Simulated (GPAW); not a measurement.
# InRh (Pm-3m): the Rh L₃ absorption edge

What does one-electron theory with a core hole give for the Rh L₃ edge of InRh (Pm-3m)?

Calculated with GPAW 26.7.0; X-ray absorption from dipole matrix elements to empty bands, plane-wave PAW LDA.

## (1) Set-up

It takes space group Pm-3m (No. 221, cubic). The conventional cell has a = 3.196 Å, b = 3.196 Å, c = 3.196 Å, α = 90.00°, β = 90.00°, γ = 90.00°. In has 8 Rh at 2.77 Å nearest. Rh has 8 In at 2.77 Å nearest. Farther neighbours are not listed.

As a file:

```cif
data_structure
_symmetry_space_group_name_H-M 'P 1'
_symmetry_Int_Tables_number 1
_cell_length_a 3.1960
_cell_length_b 3.1960
_cell_length_c 3.1960
_cell_angle_alpha 90.000
_cell_angle_beta 90.000
_cell_angle_gamma 90.000
_cell_volume 32.65
loop_
_atom_site_label
_atom_site_type_symbol
_atom_site_fract_x
_atom_site_fract_y
_atom_site_fract_z
_atom_site_occupancy
In1 In 0.50000 0.50000 0.50000 1
Rh2 Rh 0.00000 0.00000 0.00000 1
```

## (2) Ground state of the crystal

The ground state comes first: it tells whether the system has a gap, which decides how the excited electron is treated.

The input, scf.py:

```python
import numpy as np
from ase import Atoms
from ase.parallel import parprint, paropen
from gpaw import GPAW, PW, FermiDirac, Mixer, MixerDif, setup_paths
from gpaw.test import gen
setup_paths.insert(0, '.')
gen('Rh', name='nch2p', xcname='LDA', corehole=(2, 1, 0), write_xml=True)
from gpaw.mpi import world
world.barrier()

atoms = Atoms('InRh',
    cell=[[3.196, 0, 0],
     [0, 3.196, 0],
     [0, 0, 3.196]],
    scaled_positions=[[0.5, 0.5, 0.5],
     [0, 0, 0]],
    pbc=True)
atoms.calc = calc = GPAW(legacy_gpaw=True, mode=PW(430, force_complex_dtype=True), xc='LDA', setups={1: 'nch2p'},
    kpts={'size': (8, 8, 8), 'gamma': True}, occupations=FermiDirac(0.05),
    charge=0, mixer=Mixer(0.1, 5, 50), maxiter=150,
    convergence={'density': 0.0001, 'eigenstates': 1e-6}, txt='scf.txt')
energy = atoms.get_potential_energy() + calc.get_reference_energy()
ef = calc.get_fermi_level()
out = dict(energy=energy, fermi=ef, forces=atoms.get_forces().tolist())
parprint(f'all-electron energy {energy:.4f} eV, Fermi level {ef:.4f} eV')
ev = np.array([[calc.get_eigenvalues(k, s) for k in range(len(calc.get_ibz_k_points()))] for s in range(calc.get_number_of_spins())])
out['homo'], out['lumo'], out['counts'] = ev[ev < ef].max(), ev[ev > ef].min(), sorted(set((ev < ef).sum((0, 2)).tolist()))
out['filled'] = (ev[:, 0] < ef).sum(1).tolist()
import json
with paropen('out.json', 'w') as f:
    json.dump(out, f)
```

Command:

```bash
> OMP_NUM_THREADS=1 mpirun -n 4 gpaw python scf.py
```

Numbers of over 12 decimals in the logs are rounded to 6 here.

Output:

```text
Input parameters:
  convergence: {density: 0.0001,
                eigenstates: 1e-06}
  kpts: {gamma: True,
         size: (8, 8, 8)}
  maxiter: 150
  mixer: {backend: pulay,
          beta: 0.1,
          method: separate,
          nmaxold: 5,
          weight: 50}
  mode: {ecut: 430.0,
         force_complex_dtype: True,
         name: pw}
  occupations: {fixmagmom: False,
                name: fermi-dirac,
                width: 0.05}
  setups: {1: nch2p}

Initialize ...

[... PAW data sets ...]

Reference energy: -289843.420655  # eV

Spin-paired calculation

[... convergence settings ...]
Symmetries present (total): 48
  [... symmetry matrices ...]

512 k-points: 8 x 8 x 8 Monkhorst-Pack grid + [1/16,1/16,1/16]
35 k-points in the irreducible part of the Brillouin zone
       k-points in crystal coordinates                weights
   0:     0.00000000    0.00000000    0.00000000          1/512
   1:     0.12500000    0.00000000    0.00000000          6/512
   2:     0.12500000    0.12500000    0.00000000         12/512
   3:     0.12500000    0.12500000    0.12500000          8/512
   4:     0.25000000    0.00000000    0.00000000          6/512
   5:     0.25000000    0.12500000    0.00000000         24/512
   6:     0.25000000    0.12500000    0.12500000         24/512
   7:     0.25000000    0.25000000    0.00000000         12/512
   8:     0.25000000    0.25000000    0.12500000         24/512
   9:     0.25000000    0.25000000    0.25000000          8/512
          ...
  34:     0.50000000    0.50000000    0.50000000          1/512

Wave functions: Plane wave expansion
  Cutoff energy: 430.000 eV
  Number of coefficients (min, max): 642, 691
  Pulay-stress correction: 0.000000 eV/Ang^3 (de/decut=0.000000)
  Using FFTW library
  Wavefunction extrapolation:
    Improved wavefunction reuse through dual PAW basis

Occupation numbers: Fermi-Dirac:
  width: 0.0500  # eV

Eigensolver
   Davidson(niter=2)

Densities:
  Coarse grid: 16*16*16 grid
  Fine grid: 32*32*32 grid
  Total Charge: 0.000000

Density mixing:
  Method: separate
  Backend: pulay
  Linear mixing parameter: 0.1
  old densities: 5
  Width of damping distribution: 1.1
  Damping of long wavelength oscillations: 50

[... Hamiltonian set-up ...]
Number of atoms: 2
Number of atomic orbitals: 21
Number of bands in calculation: 21
Number of valence electrons: 28
Bands to converge: occupied

... initialized

Initializing position-dependent things.

Density initialized from atomic densities
Creating initial wave functions:
  21 bands from LCAO basis set

Positions:
   0 In     1.598000    1.598000    1.598000    ( 0.0000,  0.0000,  0.0000)
   1 Rh     0.000000    0.000000    0.000000    ( 0.0000,  0.0000,  0.0000)

Unit cell:
           periodic     x           y           z      points  spacing
  1. axis:    yes    3.196000    0.000000    0.000000    16     0.1998
  2. axis:    yes    0.000000    3.196000    0.000000    16     0.1998
  3. axis:    yes    0.000000    0.000000    3.196000    16     0.1998

  Lengths:   3.196000   3.196000   3.196000
  Angles:   90.000000  90.000000  90.000000

Effective grid spacing dv^(1/3) = 0.1998

iter:   1   -13.331976
iter:   2   -13.239064   -1.78  -1.46
iter:   3   -13.041978   -1.92  -1.51
iter:   4   -13.248419   -2.06  -1.93
iter:   5   -13.013593   -2.01  -1.71
iter:   6   -13.015185   -3.74  -2.48
iter:   7   -13.011133c  -3.71  -2.48
iter:   8   -13.008828c  -3.19  -2.66
iter:   9   -13.003833c  -4.31  -2.47
iter:  10   -13.002558c  -4.63  -2.67
iter:  11   -13.001763c  -4.29  -2.81
iter:  12   -13.001365c  -5.56  -3.31
iter:  13   -13.001197c  -5.58  -3.55
iter:  14   -13.001185c  -5.69  -3.65
iter:  15   -13.001187c  -7.26c -3.91
iter:  16   -13.001203c  -6.40c -3.89
iter:  17   -13.001177c  -6.24c -4.01c

Converged after 17 iterations.

Dipole moment: (-0.000000, 0.000000, 0.000000) |e|*Ang

Energy contributions relative to reference atoms: (reference = -289843.420655)

Kinetic:        +14.520464
Potential:      -13.090784
External:        +0.000000
XC:             -14.417890
Entropy (-ST):   -0.010852
Local:           -0.007541
SIC:             +0.000000
--------------------------
Free energy:    -13.006602
Extrapolated:   -13.001177

Showing only first 2 kpts
 Kpt  Band  Eigenvalues  Occupancy
  0    12      9.59259    2.00000
  0    13      9.59259    2.00000
  0    14     15.26241    0.00000
  0    15     15.26241    0.00000

  1    12      9.31603    2.00000
  1    13      9.57576    2.00000
  1    14     13.90105    0.00000
  1    15     15.87176    0.00000

Fermi level: 10.79586

No gap
No difference between direct/indirect transitions

Forces in eV/Ang:
  0 In    0.00000   -0.00000    0.00000
  1 Rh   -0.00000   -0.00000   -0.00000
Scalar-relativistic atomic LDA calculation for Rh (Rhodium, Z=45)
Core hole in 2p state (2p occupation: 6.0)
750 radial gridpoints.
|------------------------------------------------|
|------------------------------------------------|
[... the atom generator's iteration count ...]

Energy contributions:
-------------------------
Kinetic:    +4943.601068
XC:          -133.806820
Potential:  -9587.541699
-------------------------
Total:      -4777.747452

state      eigenvalue         ekin         rmax
-----------------------------------------------
1s^2.0 :  -844.799541  1071.642816        0.021
2s^2.0 :  -122.540305   219.243051        0.120
2p^6.0 :  -109.972650   210.247043        0.096
3s^2.0 :   -21.878604    59.694416        0.352
3p^6.0 :   -17.734596    55.436348        0.345
3d^10.0:   -11.061686    49.656667        0.291
4s^2.0 :    -3.031369    14.629350        0.880
4p^6.0 :    -1.857314    12.004495        0.942
4d^8.0 :    -0.225910     6.142971        1.148
5s^1.0 :    -0.168376     1.344051        2.632
5p^0.0 :    -0.035593     0.523604        3.767
-----------------------------------------------
(units: Bohr and Hartree)

Generating PAW setup
Kinetic energy of the core from tauc = 4931.10619590688
Cutoffs:
rc(s)=2.400
rc(p)=2.610
rc(d)=2.350
rc(vbar)=2.390
rc(comp)=2.290
rc(nct)=2.610

Kinetic energy of the core states: 4821.086280
Charge: 0.0
Core electrons: 30.0
Valence electrons: 15.0
Pseudo-core charge: 0.089799
Shape function alpha=1.907
Pseudo-electron charge 5.883407
state    eigenvalue         norm
--------------------------------
5s(1) :    -0.168376     1.017377
*s    :     0.831624
4p(6) :    -1.857314     0.120652
5p(0) :    -0.035593     0.998302
4d(8) :    -0.225910     0.506540
*d    :     0.774090
--------------------------------

Diagonalizing with gridspacing h=0.050

state   all-electron     PAW
-------------------------------
5s:      -0.168376    -0.168508
4p:      -1.857314    -1.857524
4d:      -0.225910    -0.226752
*f:                    0.069742
-------------------------------
all-electron energy -289856.4218 eV, Fermi level 10.7959 eV
```

Elapsed: 9.1 s, on 4 MPI ranks of Intel Xeon 6975P-C (Granite Rapids), shared host; peak memory 0.15 GiB.

The mesh shows no gap, so the system is treated as a metal and the core electron is put at the Fermi level (neutral cell).

## (3) Spectrum without a core hole, Rh atom 2

This cheap baseline ignores the attraction of the hole: it shows the absorber's empty states as they are in the ground state. The data set with a hole of occupation 0 only carries the core orbital.

The absorber has 8 In at 2.77 Å and 6 Rh at 3.20 Å (cube and octahedron, as in bcc, site symmetry m-3m).

The input, xas.py:

```python
import numpy as np
from ase import Atoms
from ase.parallel import parprint, paropen
from gpaw import GPAW, PW, FermiDirac, Mixer, MixerDif, setup_paths
from gpaw.test import gen
setup_paths.insert(0, '.')
gen('Rh', name='nch2p', xcname='LDA', corehole=(2, 1, 0), write_xml=True)
from gpaw.mpi import world
world.barrier()

atoms = Atoms('InRh',
    cell=[[3.196, 0, 0],
     [0, 3.196, 0],
     [0, 0, 3.196]],
    scaled_positions=[[0.5, 0.5, 0.5],
     [0, 0, 0]],
    pbc=True)
atoms.calc = calc = GPAW(legacy_gpaw=True, mode=PW(430, force_complex_dtype=True), xc='LDA', setups={1: 'nch2p'},
    kpts={'size': (11, 11, 11), 'gamma': True}, occupations=FermiDirac(0.1),
    charge=0, mixer=Mixer(0.1, 5, 50), maxiter=150,
    convergence={'density': 0.0001, 'eigenstates': 1e-6}, txt='scf.txt')
energy = atoms.get_potential_energy() + calc.get_reference_energy()
ef = calc.get_fermi_level()
out = dict(energy=energy, fermi=ef, forces=atoms.get_forces().tolist())
parprint(f'all-electron energy {energy:.4f} eV, Fermi level {ef:.4f} eV')
ev = np.array([[calc.get_eigenvalues(k, s) for k in range(len(calc.get_ibz_k_points()))] for s in range(calc.get_number_of_spins())])
out['homo'], out['lumo'], out['counts'] = ev[ev < ef].max(), ev[ev > ef].min(), sorted(set((ev < ef).sum((0, 2)).tolist()))
out['filled'] = (ev[:, 0] < ef).sum(1).tolist()

from ase.units import Ha
from gpaw.xas import dipole_matrix_elements
nb = int(calc.get_number_of_electrons() / 2) + 28
top = nb
nscf = calc.fixed_density(kpts={'size': (8, 8, 8), 'gamma': True},
    convergence={'eigenstates': 1.0}, txt='nscf.txt')
nscf.diagonalize_full_hamiltonian(nbands=nb)
cell = atoms.cell.array
ops = [cell.T @ U.T @ np.linalg.inv(cell.T) for U in nscf.wfs.kd.symmetry.op_scc]
E = np.arange(-25, 34, 0.1)
fwhm = np.interp(E, [4, 25], [2.13, 3.5])
Y, X, zero, highest = 0, 0, 1e9, 1e9
for spin in range(nscf.get_number_of_spins()):
    wfs = nscf.wfs
    mine = wfs.bd.get_slice()  # this rank's bands
    A = dipole_matrix_elements(wfs.setups[1])
    eps = np.zeros((wfs.kd.nibzkpts, nb))
    d = np.zeros((3, A.shape[1], wfs.kd.nibzkpts, nb), complex)
    for kpt in wfs.kpt_u:
        if kpt.s == spin and 1 in kpt.P_ani:
            eps[kpt.k, mine] = kpt.eps_n * Ha
            d[:, :, kpt.k, mine] = (kpt.weight * wfs.nspins / 2) ** 0.5 * np.inner(A, kpt.P_ani[1])
    world.sum(eps)
    world.sum(d)
    T = np.einsum('amkn,bmkn->abkn', d, d.conj()).real
    T = sum(np.einsum('ai,ijkn,bj->abkn', R, T, R) for R in ops) / len(ops)
    empty = eps > ef
    zero, highest = min(zero, eps[empty].min()), min(highest, eps[:, top - 1].min())
    lines = [(eps, T, empty)] if spin == 0 else lines + [(eps, T, empty)]
for eps, T, empty in lines:
    f = np.einsum('aakn->akn', T).reshape(3, -1)
    x = eps.ravel() - zero
    w = np.interp(x, E, fwhm) / 2.35482
    g = np.exp(-0.5 * ((E[:, None] - x) / w) ** 2) / (w * (2 * np.pi) ** 0.5)
    Y = Y + (f * empty.ravel()) @ g.T
    X = X + (f * ~empty.ravel()) @ g.T
out.update(E=E.round(2).tolist(), xas=Y.tolist(), xes=X.tolist(), zero=zero, valid=highest - zero, nk=len(eps), nb=nb)
for i in range(0, len(E), 10):
    parprint(f'{E[i]:7.2f}', *(f'{v:10.3e}' for v in Y[:, i]))
import json
with paropen('out.json', 'w') as f:
    json.dump(out, f)
```

Command:

```bash
> OMP_NUM_THREADS=1 mpirun -n 4 gpaw python xas.py
```

Output:

```text
Input parameters:
  convergence: {density: 0.0001,
                eigenstates: 1e-06}
  kpts: {gamma: True,
         size: (11, 11, 11)}
  maxiter: 150
  mixer: {backend: pulay,
          beta: 0.1,
          method: separate,
          nmaxold: 5,
          weight: 50}
  mode: {ecut: 430.0,
         force_complex_dtype: True,
         name: pw}
  occupations: {fixmagmom: False,
                name: fermi-dirac,
[...]
*d    :     0.774090
--------------------------------

Diagonalizing with gridspacing h=0.050

state   all-electron     PAW
-------------------------------
5s:      -0.168376    -0.168508
4p:      -1.857314    -1.857524
4d:      -0.225910    -0.226752
*f:                    0.069742
-------------------------------
all-electron energy -289856.4158 eV, Fermi level 10.7592 eV
[...]
32.00  4.148e-06  4.148e-06  4.148e-06
  33.00  4.172e-06  4.172e-06  4.172e-06
[key lines of the parts left out:]
Converged after 17 iterations.
Dipole moment: (0.000000, 0.000000, -0.000000) |e|*Ang
Free energy:    -13.012687
Fermi level: 10.75918
```

Run time: 14 s. Hardware: 4 MPI ranks; peak memory 0.23 GiB; 54 s of CPU time.

The Rh L₃ spectrum, Rh atom 2, no core hole (energy from the lowest empty level; intensity scaled to a mean of 1 over the first 20 eV):

```csv
E (eV),intensity
-2.0,0.07
-1.4,0.31
-0.8,0.85
-0.2,1.59
0.4,2.09
1.0,2.05
1.6,1.71
2.2,1.45
2.8,1.40
3.4,1.41
4.0,1.36
4.6,1.27
5.2,1.21
5.8,1.19
6.4,1.17
7.0,1.12
7.6,1.03
8.2,0.91
8.8,0.79
9.4,0.71
10.0,0.68
10.6,0.69
11.2,0.68
11.8,0.66
12.4,0.65
13.0,0.67
13.6,0.70
14.2,0.71
14.8,0.70
15.4,0.68
16.0,0.68
16.6,0.69
17.2,0.71
17.8,0.76
18.4,0.80
19.0,0.84
19.6,0.85
20.2,0.83
20.8,0.79
21.4,0.77
22.0,0.75
22.6,0.75
23.2,0.75
23.8,0.76
24.4,0.77
25.0,0.78
25.6,0.80
26.2,0.81
26.8,0.81
27.4,0.80
28.0,0.78
28.6,0.74
29.2,0.70
29.8,0.66
30.4,0.62
31.0,0.58
31.6,0.55
```

Main maxima below 30 eV (height): 0.6 eV (2.14), 19.4 eV (0.85) and 26.6 eV (0.81). At an L edge the dipole rule selects empty d (and weakly s) states on the absorber, and the strong line at the onset measures the empty part of its d band.

The same matrix elements for filled bands give the Rh L₃ emission of Rh atom 2 (ground-state approximation; energy from the lowest empty level, largest value 1):

| E (eV) | emission |
| --- | --- |
| -24.00 | 0.00 |
| -23.25 | 0.00 |
| -22.50 | 0.00 |
| -21.75 | 0.00 |
| -21.00 | 0.00 |
| -20.25 | 0.00 |
| -19.50 | 0.00 |
| -18.75 | 0.00 |
| -18.00 | 0.00 |
| -17.25 | 0.00 |
| -16.50 | 0.00 |
| -15.75 | 0.00 |
| -15.00 | 0.00 |
| -14.25 | 0.00 |
| -13.50 | 0.00 |
| -12.75 | 0.00 |
| -12.00 | 0.00 |
| -11.25 | 0.00 |
| -10.50 | 0.00 |
| -9.75 | 0.00 |
| -9.00 | 0.00 |
| -8.25 | 0.01 |
| -7.50 | 0.02 |
| -6.75 | 0.04 |
| -6.00 | 0.06 |
| -5.25 | 0.12 |
| -4.50 | 0.27 |
| -3.75 | 0.52 |
| -3.00 | 0.81 |
| -2.25 | 0.99 |
| -1.50 | 0.90 |
| -0.75 | 0.57 |
| 0.00 | 0.23 |
| 0.75 | 0.06 |
| 1.50 | 0.01 |
| 2.25 | 0.00 |
| 3.00 | 0.00 |

Emission maxima: -2.0 eV (1.00).

## (4) Reference energy of the supercell

The photon energy needs a difference of total energies, so the cell and mesh of the coming hole run are first run without a hole.

scf.py: that of step 2 with these lines changed.

```diff
@@ -10,11 +10,17 @@
 
-atoms = Atoms('InRh',
-    cell=[[3.196, 0, 0],
-     [0, 3.196, 0],
-     [0, 0, 3.196]],
-    scaled_positions=[[0.5, 0.5, 0.5],
-     [0, 0, 0]],
+atoms = Atoms('In4Rh4',
+    cell=[[3.196, 3.196, 3.196],
+     [-3.196, 3.196, -3.196],
+     [-3.196, 3.196, 3.196]],
+    scaled_positions=[[0.5, 0, 0],
+     [0, 0.5, 0],
+     [0.5, 0.5, 0.5],
+     [0, 0, 0.5],
+     [0, 0, 0],
+     [0.5, 0.5, 0],
+     [0, 0.5, 0.5],
+     [0.5, 0, 0.5]],
     pbc=True)
-atoms.calc = calc = GPAW(legacy_gpaw=True, mode=PW(430, force_complex_dtype=True), xc='LDA', setups={1: 'nch2p'},
-    kpts={'size': (8, 8, 8), 'gamma': True}, occupations=FermiDirac(0.05),
+atoms.calc = calc = GPAW(legacy_gpaw=True, mode=PW(430, force_complex_dtype=True), xc='LDA', setups={4: 'nch2p'},
+    kpts={'size': (6, 6, 6), 'gamma': True}, occupations=FermiDirac(0.1),
     charge=0, mixer=Mixer(0.1, 5, 50), maxiter=150,
```

Command:

```bash
> OMP_NUM_THREADS=1 mpirun -n 4 gpaw python scf.py
```

Output:

```text
Input parameters:
  convergence: {density: 0.0001,
                eigenstates: 1e-06}
  kpts: {gamma: True,
         size: (6, 6, 6)}
  maxiter: 150
  mixer: {backend: pulay,
          beta: 0.1,
          method: separate,
          nmaxold: 5,
          weight: 50}
  mode: {ecut: 430.0,
         force_complex_dtype: True,
         name: pw}
  occupations: {fixmagmom: False,
                name: fermi-dirac,
[...]
*s    :     0.831624
4p(6) :    -1.857314     0.120652
5p(0) :    -0.035593     0.998302
4d(8) :    -0.225910     0.506540
*d    :     0.774090
--------------------------------

Diagonalizing with gridspacing h=0.050

state   all-electron     PAW
-------------------------------
5s:      -0.168376    -0.168508
4p:      -1.857314    -1.857524
4d:      -0.225910    -0.226752
*f:                    0.069742
-------------------------------
all-electron energy -1159425.7120 eV, Fermi level 10.7435 eV
[key lines of the parts left out:]
Converged after 13 iterations.
Dipole moment: (0.000000, -0.000000, 0.000000) |e|*Ang
Free energy:    -52.085860
Fermi level: 10.74350
```

It took 23 s on 4 MPI ranks; peak memory 0.24 GiB.

Reference energy: -1159425.712 eV with the cores included.

[end of part 1 of 3]

[Banner, clock and machine lines of the logs are left out without a mark of their own.]

[Logs are printed without paths, hosts, clocks, repeated set-up lines and the standing remarks that a program may print on its own settings, such as how far it seeks lower states.]

[Hosts, paths, dates, database ids (printed as entryN), source tags and the programs' standing remarks are cut or masked in the printed files.]

[Lists of maxima count a maximum above −3 eV only where it reaches 4 % of the highest in the window and stands out from its surroundings by 2 % of it (1.5 % where it reaches 55 %); shoulders and weaker maxima are passed over, and of the rest the first, up to two pre-edge ones and the few strongest are named.]
